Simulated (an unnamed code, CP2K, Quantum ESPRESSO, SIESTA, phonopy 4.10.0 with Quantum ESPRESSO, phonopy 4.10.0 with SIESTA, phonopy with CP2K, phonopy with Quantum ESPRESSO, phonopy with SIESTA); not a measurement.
# LiY (Pm-3m): zone-centre modes from displaced atoms

Aim: the zone-centre modes of LiY (Pm-3m) from the forces on displaced atoms, in more than one program.

Method: DFT LDA, plane waves, GBRV ultrasoft pseudopotentials (first level), in Quantum ESPRESSO 7.5.

Most raw output is cut from this account.

The structure was built from a prototype and need not be the compound's stable phase.

## (1) Set-up

Symmetry: Pm-3m, No. 221, cubic system. Conventional cell: a = 3.521 Å, b = 3.521 Å, c = 3.521 Å, α = 90.00°, β = 90.00°, γ = 90.00°. Nearest to Y lie 8 Li at 3.05 Å. Nearest to Li lie 8 Y at 3.05 Å. Farther neighbours are not listed.

## (2) A probe with smearing

A cheap run with smearing and empty bands tells whether the crystal has a gap, which sets the smearing width and the k meshes later on.

This step: DFT LDA, scalar-relativistic, plane waves, PAW; PAW set soft_1 (unnamed code).

The input, input.yaml:

```yaml
crystal:
  lattice:
    - [3.5208, 0.0, 0.0]
    - [0.0, 3.5208, 0.0]
    - [0.0, 0.0, 3.5208]
  atoms:
    - { symbol: "Y", position: [0.5, 0.5, 0.5] }
    - { symbol: Li, position: [0.0, 0.0, 0.0] }
kpoints:
  mp_grid: { grid: [6, 6, 6] }
hamiltonian:
  xc: lda
  pseudopotentials: { kind: paw, paw: { folder: soft_1 }, xc_functional: pbe }
scf:
  occupations: { method: gaussian, width: 0.1 }
output:
  forces: true
  stress: true
  eigenvalues: true
```

Started as:

```console
> dft run input.yaml --threads 2 --pin off --max-ram 5120MiB --backend cpu --events-out ev --progress --plain --runs-dir out
```

Run time: 0.71 s. Hardware: 2 threads of Arm Neoverse N1, shared host; peak memory 0.26 GiB; 1.2 s of CPU time.

Worked out from the results:

- pressure: 3.529 GPa
- volume per atom: 21.82 Å³
- gap on the k-mesh: 0 eV

No gap opens on this mesh, so smearing is kept; the start stands at 3.5 GPa.

## (3) The level's own cell, Quantum ESPRESSO LDA

A level has its own equilibrium cell, which is sought here; levels that aren't relaxed below take the first one's cell. Plane waves with GBRV ultrasoft potentials: the basis doesn't move with the atoms and converges with the cutoff.

This step: DFT LDA, plane waves, GBRV ultrasoft pseudopotentials (Quantum ESPRESSO 7.5).

The input, relax.py:

```python
import os
import numpy as np
from ase.io import read, write
from ase.calculators.espresso import Espresso, EspressoProfile
from ase.constraints import FixSymmetry
from ase.optimize import BFGS
from ase.filters import FrechetCellFilter

def calculator(label):
    return Espresso(profile=EspressoProfile(command='mpirun -n 2 pw.x -nk 2', pseudo_dir=os.path.abspath('pseudo')), directory=label,
                    pseudopotentials={'Y': 'Y.upf', 'Li': 'Li.upf'}, kpts=(12, 12, 12),
                    input_data=dict(ecutwfc=61.0, ecutrho=366.0, occupations='smearing', smearing='fd', degauss=0.00735, conv_thr=1e-10,
                                    mixing_beta=0.7, electron_maxstep=200, tprnfor=True, tstress=True))

atoms = read('POSCAR')
atoms.set_constraint(FixSymmetry(atoms, symprec=1e-3))
atoms.calc = calculator('relax')
opt = BFGS(FrechetCellFilter(atoms), trajectory='relax.traj')
if not opt.run(fmax=0.002, steps=80):
    raise RuntimeError('relaxation not converged')
print('cell', atoms.cell.cellpar().round(4), 'volume per atom', round(atoms.get_volume() / len(atoms), 4))
```

The input, POSCAR:

```
Y  Li
 1.0000000000000000
     3.5207999999999999    0.0000000000000000    0.0000000000000000
     0.0000000000000000    3.5207999999999999    0.0000000000000000
     0.0000000000000000    0.0000000000000000    3.5207999999999999
 Y   Li 
   1   1
Direct
  0.5000000000000000  0.5000000000000000  0.5000000000000000
  0.0000000000000000  0.0000000000000000  0.0000000000000000
```

Started as:

```console
> python relax.py
```

Relaxation path:

| step | energy less that of the first step (eV) | volume (Å³) |
| --- | --- | --- |
| 1 | 0.0000 | 43.64 |
| 2 | -0.0091 | 44.09 |
| 3 | -0.0416 | 47.46 |
| 4 | -0.0417 | 47.61 |

| conventional cell, symmetrised | before | after | change |
| --- | --- | --- | --- |
| a (Å) | 3.521 | 3.624 | +2.9 % |
| b (Å) | 3.521 | 3.624 | +2.9 % |
| c (Å) | 3.521 | 3.624 | +2.9 % |
| volume (Å³/atom) | 21.82 | 23.81 | +9.1 % |

Final coordinates:

```cif
data_structure
_symmetry_space_group_name_H-M 'P 1'
_symmetry_Int_Tables_number 1
_cell_length_a 3.6245
_cell_length_b 3.6245
_cell_length_c 3.6245
_cell_angle_alpha 90.000
_cell_angle_beta 90.000
_cell_angle_gamma 90.000
_cell_volume 47.61
loop_
_atom_site_label
_atom_site_type_symbol
_atom_site_fract_x
_atom_site_fract_y
_atom_site_fract_z
_atom_site_occupancy
Y1 Y 0.50000 0.50000 0.50000 1
Li2 Li 0.00000 0.00000 0.00000 1
```

Numbers from this step:

| Item | Value |
| --- | --- |
| volume per atom | 23.81 Å³ |

The cutoff is raised for this step, since the stress converges more slowly than the forces and a low one would shrink the cell.

## (4) Forces on displaced atoms, Quantum ESPRESSO LDA (own cell)

At the zone centre all cells move alike, so single atoms of the unit cell are moved, by 0.03 Å along the few directions that symmetry leaves unlike.

The input, forces.py:

```python
import os
import numpy as np
from ase.io import read, write
from ase.calculators.espresso import Espresso, EspressoProfile
from glob import glob

def calculator(label):
    return Espresso(profile=EspressoProfile(command='mpirun -n 2 pw.x -nk 2', pseudo_dir=os.path.abspath('pseudo')), directory=label,
                    pseudopotentials={'Y': 'Y.upf', 'Li': 'Li.upf'}, kpts=(12, 12, 12),
                    input_data=dict(ecutwfc=45.0, ecutrho=270.0, occupations='smearing', smearing='fd', degauss=0.00735, conv_thr=1e-10,
                                    mixing_beta=0.7, electron_maxstep=200, tprnfor=True, tstress=False))

forces = []
for name in sorted(glob('POSCAR-*')):
    atoms = read(name, format='vasp')
    atoms.calc = calculator(name.replace('POSCAR', 'disp'))
    forces.append(atoms.get_forces())
    print(name, 'energy', round(atoms.get_potential_energy(), 6), 'eV  largest force', round(float(abs(forces[-1]).max()), 5), 'eV/A', flush=True)
np.save('forces.npy', np.array(forces))
```

The input, POSCAR:

```
Y  Li
 1.0000000000000000
     3.6244879999999999    0.0000000000000000    0.0000000000000000
     0.0000000000000000    3.6244879999999999    0.0000000000000000
     0.0000000000000000    0.0000000000000000    3.6244879999999999
 Y   Li 
   1   1
Direct
  0.4999999999999999  0.4999999999999999  0.4999999999999999
  0.0000000000000000  0.0000000000000000  0.0000000000000000
```

The input, displace.py:

```python
import phonopy
from phonopy.interface.calculator import read_crystal_structure, write_supercells_with_displacements

cell, info = read_crystal_structure('POSCAR', interface_mode='vasp')
ph = phonopy.Phonopy(cell, supercell_matrix=[1, 1, 1], primitive_matrix='P')
ph.generate_displacements(distance=0.03)
write_supercells_with_displacements('vasp', ph.supercell, ph.supercells_with_displacements)
ph.save('phonopy_disp.yaml')
print(len(ph.supercells_with_displacements), 'displaced supercells of', len(ph.supercell), 'atoms')
```

Started as:

```console
> python displace.py
> python forces.py
```

The largest force component is 0.081 eV/Å. The forces are taken at 45 Ry, well under the cutoff of the relaxation, so they carry a larger basis error.

## (5) From forces to phonons, Quantum ESPRESSO LDA (own cell)

Forces over shifts give the constants, symmetry fills in the rest, and the drift of the forces is removed so that the acoustic modes vanish at Γ.

The input, phonons.py:

```python
import numpy as np
import phonopy

ph = phonopy.load('phonopy_disp.yaml', produce_fc=False, is_nac=False)
f = np.load('forces.npy')
ph.forces = f - f.mean(axis=1, keepdims=True)
ph.produce_force_constants()
ph.symmetrize_force_constants()
ph.run_qpoints([[0, 0, 0]])
print('THz', np.round(ph.qpoints.frequencies[0], 3))
ph.set_irreps([0, 0, 0], degeneracy_tolerance=0.05)
ph.show_irreps()
```

Started as:

```console
> python phonons.py
```

Worked out from the results:

```
highest optical zone-centre mode (no LO-TO term) : 336.6 cm⁻¹
lowest optical zone-centre mode                  : 336.6 cm⁻¹
```

No LO-TO term; unit eigenvectors of the mass-weighted matrix. Modes at Γ, with each element's share of the kinetic energy:

| mode | frequency (cm⁻¹) | symmetry | Y % | Li % |
| --- | --- | --- | --- | --- |
| 1 | 0.0 | T1u | 93 | 7 |
| 2 | 0.0 | T1u | 93 | 7 |
| 3 | 0.0 | T1u | 93 | 7 |
| 4 | 336.6 | T1u | 7 | 93 |
| 5 | 336.6 | T1u | 7 | 93 |
| 6 | 336.6 | T1u | 7 | 93 |

Displacements in mode 5 (336.6 cm⁻¹), the largest set to 1:
```
Y1   0.00  0.00 -0.08
Li2  0.00  0.00  1.00
```

The lowest optical mode at Γ lies at 337 cm⁻¹.

## (6) The level's own cell, SIESTA LDA TZP

A level has its own equilibrium cell, which is sought here; levels that aren't relaxed below take the first one's cell. Strictly confined atomic orbitals (TZP) keep the basis small; forces then carry an error of the basis and a ripple from the real-space grid.

This step: DFT LDA, numerical atomic orbitals (TZP), PseudoDojo norm-conserving pseudopotentials converted to PSML (SIESTA 5.4.2).

The input, relax.py:

```python
import os
import numpy as np
from ase.io import read, write
from ase.units import Rydberg
from ase.calculators.siesta import Siesta
from ase.calculators.siesta.parameters import Species
from ase.constraints import FixSymmetry
from ase.optimize import BFGS
from ase.filters import FrechetCellFilter

def calculator(label):
    return Siesta(label='siesta', directory=label, command='mpirun -n 2 siesta < PREFIX.fdf > PREFIX.out', xc='PW92', basis_set='TZP',
                  energy_shift=0.005 * Rydberg, mesh_cutoff=800 * Rydberg, spin='non-polarized', pseudo_path=os.path.abspath('pseudo'), symlink_pseudos=True,
                  species=[Species(symbol=e, basis_set='TZP', pseudopotential=e + '.psml') for e in ['Y', 'Li']],
                  fdf_arguments={'kgrid.MonkhorstPack': ['12 0 0 0.0', '0 12 0 0.0', '0 0 12 0.0'], 'SCF.DM.Tolerance': 1e-6, 'MaxSCFIterations': 200, 'SCF.MustConverge': True,
                                 'ElectronicTemperature': '0.1 eV', 'SCF.Mixer.Weight': 0.2, 'SCF.Mixer.History': 8, 'Diag.ParallelOverK': True, 'PAO.Polarization.NonPerturbative': True,
                                 'Grid.CellSampling': ['0.5 0.5 0.0', '0.5 0.0 0.5', '0.0 0.5 0.5']})

atoms = read('POSCAR')
atoms.set_constraint(FixSymmetry(atoms, symprec=1e-3))
atoms.calc = calculator('relax')
opt = BFGS(FrechetCellFilter(atoms), trajectory='relax.traj')
if not opt.run(fmax=0.002, steps=80):
    raise RuntimeError('relaxation not converged')
print('cell', atoms.cell.cellpar().round(4), 'volume per atom', round(atoms.get_volume() / len(atoms), 4))
```

POSCAR is that of step 4.

Started as:

```console
> python relax.py
```

Step by step:

| step | energy less that of the first step (eV) | volume (Å³) |
| --- | --- | --- |
| 1 | 0.0000 | 47.61 |
| 2 | 0.0000 | 47.60 |
| 3 | 0.0000 | 47.47 |

| conventional cell, symmetrised | before | after | change |
| --- | --- | --- | --- |
| a (Å) | 3.624 | 3.621 | -0.1 % |
| b (Å) | 3.624 | 3.621 | -0.1 % |
| c (Å) | 3.624 | 3.621 | -0.1 % |
| volume (Å³/atom) | 23.81 | 23.73 | -0.3 % |

Final coordinates:

```
CELL_PARAMETERS angstrom
3.62077 0.00000 0.00000
0.00000 3.62077 0.00000
0.00000 0.00000 3.62077
ATOMIC_POSITIONS crystal
Y 0.50000 0.50000 0.50000
Li 0.00000 0.00000 0.00000
```

Worked out from the results:

| Property | Result |
| --- | --- |
| volume per atom | 23.73 Å³ |

Its volume is 0.3 % below that of the first level.

## (7) Forces on displaced atoms, SIESTA LDA TZP (own cell)

The input, forces.py:

```python
import os
import numpy as np
from ase.io import read, write
from ase.units import Rydberg
from ase.calculators.siesta import Siesta
from ase.calculators.siesta.parameters import Species
from glob import glob

def calculator(label):
    return Siesta(label='siesta', directory=label, command='mpirun -n 2 siesta < PREFIX.fdf > PREFIX.out', xc='PW92', basis_set='TZP',
                  energy_shift=0.005 * Rydberg, mesh_cutoff=800 * Rydberg, spin='non-polarized', pseudo_path=os.path.abspath('pseudo'), symlink_pseudos=True,
                  species=[Species(symbol=e, basis_set='TZP', pseudopotential=e + '.psml') for e in ['Y', 'Li']],
                  fdf_arguments={'kgrid.MonkhorstPack': ['12 0 0 0.0', '0 12 0 0.0', '0 0 12 0.0'], 'SCF.DM.Tolerance': 1e-6, 'MaxSCFIterations': 200, 'SCF.MustConverge': True,
                                 'ElectronicTemperature': '0.1 eV', 'SCF.Mixer.Weight': 0.2, 'SCF.Mixer.History': 8, 'Diag.ParallelOverK': True, 'PAO.Polarization.NonPerturbative': True,
                                 'Grid.CellSampling': ['0.5 0.5 0.0', '0.5 0.0 0.5', '0.0 0.5 0.5']})

forces = []
for name in sorted(glob('POSCAR-*')):
    atoms = read(name, format='vasp')
    atoms.calc = calculator(name.replace('POSCAR', 'disp'))
    forces.append(atoms.get_forces())
    print(name, 'energy', round(atoms.get_potential_energy(), 6), 'eV  largest force', round(float(abs(forces[-1]).max()), 5), 'eV/A', flush=True)
np.save('forces.npy', np.array(forces))
```

The input, POSCAR:

```
Y  Li
 1.0000000000000000
     3.6207667000000008    0.0000000000000000    0.0000000000000000
     0.0000000000000000    3.6207667000000008    0.0000000000000000
     0.0000000000000000    0.0000000000000000    3.6207667000000008
 Y   Li 
   1   1
Direct
  0.5000000000000000  0.5000000000000000  0.5000000000000000
  0.0000000000000000  0.0000000000000000  0.0000000000000000
```

displace.py is that of step 4.

Started as:

```console
> python displace.py
> python forces.py
```

Numbers from this step:

```yaml
net_force_left_over_by_displaced_cell: 2.00e-5, 0 eV/Å
```

The largest force component is 0.082 eV/Å.

## (8) Force constants by phonopy, SIESTA LDA TZP (own cell)

phonons.py is that of step 5.

Started as:

```console
> python phonons.py
```

Worked out from the results:

* highest optical zone-centre mode (no LO-TO term): 339.7 cm⁻¹
* lowest optical zone-centre mode: 339.7 cm⁻¹

No LO-TO term; unit eigenvectors of the mass-weighted matrix. The modes at Γ (shares of kinetic energy by element, %):

| mode | frequency (cm⁻¹) | symmetry | Y % | Li % |
| --- | --- | --- | --- | --- |
| 1 | 0.0 | T1u | 93 | 7 |
| 2 | 0.0 | T1u | 93 | 7 |
| 3 | 0.0 | T1u | 93 | 7 |
| 4 | 339.7 | T1u | 7 | 93 |
| 5 | 339.7 | T1u | 7 | 93 |
| 6 | 339.7 | T1u | 7 | 93 |

The highest optical mode goes from 337 cm⁻¹ in the first level to 340 cm⁻¹, in a cell 0.3 % smaller, which alone would push it that way.

## (9) The two compared: Quantum ESPRESSO LDA GBRV ultrasoft 45 (own cell) and SIESTA LDA TZP (own cell)

Both runs label their modes, so like is set beside like.

The SIESTA run has an energy shift of 0.005 Ry.

Numbers from this step:

```yaml
root_mean_square_difference: 3.05 cm⁻¹
largest_difference: 3.05 cm⁻¹
```

Optical modes, paired by symmetry label. Frequencies side by side, by row:

| q (reciprocal lattice) | mode | Quantum ESPRESSO LDA GBRV ultrasoft 45 (own cell) (cm⁻¹) | SIESTA LDA TZP (own cell) (cm⁻¹) |
| --- | --- | --- | --- |
| 0 0 0 | 4 | 336.6 | 339.7 |
| 0 0 0 | 5 | 336.6 | 339.7 |
| 0 0 0 | 6 | 336.6 | 339.7 |

The largest difference on the solved modes is 3.0 cm⁻¹, 0.91 % of the first level's highest frequency, on a mode that goes from 337 to 340 cm⁻¹.

## (10) Forces on displaced atoms, SIESTA LDA SZP

Strictly confined atomic orbitals (SZP) keep the basis small; forces then carry an error of the basis and a ripple from the real-space grid.

This step: DFT LDA, numerical atomic orbitals (SZP), PseudoDojo norm-conserving pseudopotentials converted to PSML (SIESTA 5.4.2).

Edit forces.py of step 7 so:

```diff
@@ -9,5 +9,5 @@
 def calculator(label):
-    return Siesta(label='siesta', directory=label, command='mpirun -n 2 siesta < PREFIX.fdf > PREFIX.out', xc='PW92', basis_set='TZP',
-                  energy_shift=0.005 * Rydberg, mesh_cutoff=800 * Rydberg, spin='non-polarized', pseudo_path=os.path.abspath('pseudo'), symlink_pseudos=True,
-                  species=[Species(symbol=e, basis_set='TZP', pseudopotential=e + '.psml') for e in ['Y', 'Li']],
+    return Siesta(label='siesta', directory=label, command='mpirun -n 2 siesta < PREFIX.fdf > PREFIX.out', xc='PW92', basis_set='SZP',
+                  energy_shift=0.01 * Rydberg, mesh_cutoff=800 * Rydberg, spin='non-polarized', pseudo_path=os.path.abspath('pseudo'), symlink_pseudos=True,
+                  species=[Species(symbol=e, basis_set='SZP', pseudopotential=e + '.psml') for e in ['Y', 'Li']],
                   fdf_arguments={'kgrid.MonkhorstPack': ['12 0 0 0.0', '0 12 0 0.0', '0 0 12 0.0'], 'SCF.DM.Tolerance': 1e-6, 'MaxSCFIterations': 200, 'SCF.MustConverge': True,
```

The input, POSCAR:

```
Y  Li
 1.0000000000000000
     3.6244879999999999    0.0000000000000000    0.0000000000000000
     0.0000000000000000    3.6244879999999999    0.0000000000000000
     0.0000000000000000    0.0000000000000000    3.6244879999999999
 Y   Li 
   1   1
Direct
  0.4999999999999999  0.4999999999999999  0.4999999999999999
  0.0000000000000000  0.0000000000000000  0.0000000000000000
```

displace.py is that of step 7.

Started as:

```console
> python displace.py
> python forces.py
```

The largest force component is 0.084 eV/Å.

## (11) Force constants by phonopy, SIESTA LDA SZP

phonons.py is that of step 8.

Started as:

```console
> python phonons.py
```

Worked out from the results:

| Property | Result |
| --- | --- |
| highest optical zone-centre mode (no LO-TO term) | 344.2 cm⁻¹ |
| lowest optical zone-centre mode | 344.2 cm⁻¹ |

No LO-TO term; unit eigenvectors of the mass-weighted matrix. The modes at Γ (shares of kinetic energy by element, %):

| mode | frequency (cm⁻¹) | symmetry | Y % | Li % |
| --- | --- | --- | --- | --- |
| 1 | 0.0 | T1u | 93 | 7 |
| 2 | 0.0 | T1u | 93 | 7 |
| 3 | 0.0 | T1u | 93 | 7 |
| 4 | 344.2 | T1u | 7 | 93 |
| 5 | 344.2 | T1u | 7 | 93 |
| 6 | 344.2 | T1u | 7 | 93 |

The highest optical mode goes from 337 cm⁻¹ in the first level to 344 cm⁻¹ in the same cell.

## (12) The two compared: Quantum ESPRESSO LDA GBRV ultrasoft 45 (own cell) and SIESTA LDA SZP

The SIESTA run has an energy shift of 0.01 Ry.

Numbers from this step:

* root-mean-square difference: 7.57 cm⁻¹
* largest difference: 7.57 cm⁻¹

Optical modes, paired by symmetry label. Frequencies side by side, by row:

| q (reciprocal lattice) | mode | Quantum ESPRESSO LDA GBRV ultrasoft 45 (own cell) (cm⁻¹) | SIESTA LDA SZP (cm⁻¹) |
| --- | --- | --- | --- |
| 0 0 0 | 4 | 336.6 | 344.2 |
| 0 0 0 | 5 | 336.6 | 344.2 |
| 0 0 0 | 6 | 336.6 | 344.2 |

The largest difference on the solved modes is 7.6 cm⁻¹, 2.2 % of the first level's highest frequency, on a mode that goes from 337 to 344 cm⁻¹.

[end of part 1 of 2]

[Host names and launcher messages were left out of these logs when they were recorded.]

[Logs are printed without paths, hosts, clocks, repeated set-up lines and the standing remarks that a program may print on its own settings, such as how far it seeks lower states.]

[Hosts, paths, dates, database ids (printed as entryN), source tags and the programs' standing remarks are cut or masked in the printed files.]
